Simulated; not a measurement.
## NaSnF3 (model cell, started as cubic perovskite with Sn in the octahedra), mode at q = (0, 0, -0.5) of 164.3i cm⁻¹, pattern of space group no. 51: energy from the parent against largest atomic shift, fitted and tested on a withheld row

System: NaSnF3 (model cell, started as cubic perovskite with Sn in the octahedra), mode at q = (0, 0, -0.5) of 164.3i cm⁻¹, pattern of space group no. 51, 2 Na, 2 Sn and 6 F in the cell. Cell as run: a = 4.550, b = 4.550, c = 9.100 Å, angles 90.0, 90.0, 90.0°, 10 atoms. From the study “NaSnF3 (model cell, started as cubic perovskite with Sn in the octahedra): a soft mode frozen in”.

Method: DFT LDA, scalar-relativistic, plane waves, PAW; PAW set soft_1. Settings shared by all rows: cutoff 420 eV. Each path keeps the symmetry of its pattern, so a lower phase may lie along a pattern not tried. Spin-orbit coupling is left out, which can matter for the heavy elements here. The starting cell was built on a prototype and not taken from a measurement, so the phase need not exist.

Results; the value marked ? is withheld:

```csv
largest atomic shift (Å),energy from the parent (meV/atom)
0,0.00
0.04,-0.59
0.08,-2.26
0.14,-6.20
0.22,-11.70
0.32,?
0.45,20.75
```

**Question.** Choose a law, fit it, and give the withheld energy from the parent (largest atomic shift = 0.32 Å).

**Law.** Measured from the parent, where it is zero, the energy is expanded in even powers of the amplitude, as for a mode whose two signs are alike. In symbols, E = c2 u² + c4 u⁴ + c6 u⁶, with energy from the parent in meV/atom.

**Fit.** Least squares on 5 rows gives c2 = -369.391, c4 = 2734.46 and c6 = -1996.46.

```csv
largest atomic shift (Å),computed,fit,computed − fit
0.04,-0.59,-0.584,-0.006
0.08,-2.26,-2.253,-0.007
0.14,-6.20,-6.205,0.005
0.22,-11.70,-11.699,-0.001
0.45,20.75,20.750,0.000
```

The quadratic term is negative, so the parent is unstable along this mode; the fit's minimum lies at u = 0.271 Å, 13.2 meV/atom down.

**Prediction.** At largest atomic shift = 0.32 Å the law predicts -11.296 meV/atom. The computed value is -11.73 meV/atom, 0.434 below the prediction (3.8 % of it). The row lies between fitted rows, so this is an interpolation. The miss is 92 times the rms residual of the fit, 0.005.

Wall times in the study that this comes from, which may hold more runs than are used here (LDA, NaSnF3, cutoff 420 eV):

| run | atoms | k-mesh | q-mesh | hardware | runs | wall time |
| --- | --- | --- | --- | --- | --- | --- |
| SCF | 5 | 4×4×4 to 12×12×12 | – | 8 threads of Arm Neoverse V2, shared host | 25 | 0.57 to 25 s each |
| cell relaxation | 5 | 6×6×4 to 12×12×12 | – | 8 threads of Arm Neoverse V2, shared host | 8 | 1.9 s to 5.7 min each |
| DFPT phonons | 5 | 6×6×4 to 12×12×12 | various | 8 threads of Arm Neoverse V2, shared host | 5 | 40 s to 3.6 min each |
| SCF | 5 | 12×12×12 | – | 8 threads of Arm Neoverse V2, overloaded host | 4 | 43 to 65 s each |
| cell relaxation | 5 | 6×6×6 to 12×12×12 | – | 8 threads of Arm Neoverse V2, overloaded host | 2 | 43 s to 18 min each |
| DFPT phonons | 5 | 6×6×6 | – | 8 threads of Arm Neoverse V2, overloaded host | 1 | 6.3 min |
| SCF | 10 | 8×8×4 | – | 8 threads of Arm Neoverse V2, overloaded host | 10 | 16 to 22 s each |
| cell relaxation | 10 | 6×6×4 to 8×8×4 | – | 8 threads of Arm Neoverse V2, shared host | 2 | 11 s to 3.5 min each |
| SCF | 10 | 8×8×4 | – | 8 threads of Arm Neoverse V2, shared host | 5 | 8.6 to 13 s each |

[Logs are printed without paths, hosts, clocks, repeated set-up lines and the standing remarks that a program may print on its own settings, such as how far it seeks lower states.]

[Hosts, paths, dates, database ids (printed as entryN), source tags and the programs' standing remarks are cut or masked in the printed files.]
